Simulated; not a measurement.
**Simulated STM of 1T-CdClI, 2 layers, AB**

The cell holds 6 atoms: 2 I, 2 Cd and 2 Cl. Cell: a = 4.076 Å, b = 4.076 Å, c = 26.482 Å, α = 90.0°, β = 90.0°, γ = 120.0°. Vacuum lies along c.

| Quantity | Value |
| --- | --- |
| method | plane-wave DFT, PBE-D4, built-in PAW; Tersoff-Hamann images (and 4 further levels or steps) |
| program | unnamed code |
| settings of one run | cutoff 420 eV, 18×18×1 k-mesh, smearing width 0.05 eV, surface 1T-CdClI, 2 layers, AB, biases (-1, -1.5, -2.5, 1, 1.5, 2.5) V, heights (3, 4.5) Å |
| cost | 7 runs, 14 min in all on 4 threads of Arm Neoverse N1, shared host (the runs of this entry) |
| notes | The program’s warnings: xc potential rough in thin density. Spin-orbit coupling is left out, which matters for the bands of elements this heavy. |
| ionisation energy, upper face | 6.53 eV |
| filled states, sample bias -1.5 V, setpoint the mean density at 3 Å | corrugation 0.24 Å, highest over Cl |
| filled states, sample bias -1.5 V, setpoint the mean density at 4.5 Å | corrugation 0.072 Å, highest over Cl |
| filled states, sample bias -2.5 V, setpoint the mean density at 3 Å | corrugation 0.68 Å, highest over Cl |
| filled states, sample bias -2.5 V, setpoint the mean density at 4.5 Å | corrugation 0.31 Å, highest over Cl |
| empty states, sample bias +1 V, setpoint the mean density at 3 Å | corrugation 0.13 Å, highest over Cl |
| empty states, sample bias +1 V, setpoint the mean density at 4.5 Å | corrugation 0.035 Å, highest over Cl |
| empty states, sample bias +1.5 V, setpoint the mean density at 3 Å | corrugation 0.14 Å, highest over Cl |
| empty states, sample bias +1.5 V, setpoint the mean density at 4.5 Å | corrugation 0.050 Å, highest over Cl |
| empty states, sample bias +2.5 V, setpoint the mean density at 3 Å | corrugation 0.18 Å, highest over Cl |
| empty states, sample bias +2.5 V, setpoint the mean density at 4.5 Å | corrugation 0.082 Å, highest over Cl |

The bright spots lie over Cl in the filled states and over Cl in the empty states, with corrugations from 0.035 to 0.68 Å. Between 3 and 5 Å the density falls as exp(−2κz) with κ from 1.01 to 1.52 Å⁻¹, so the current drops by a factor of 7.6 to 21 per ångström.

[Hosts, paths, dates, database ids (printed as entryN), source tags and the programs' standing remarks are cut or masked in the printed files.]
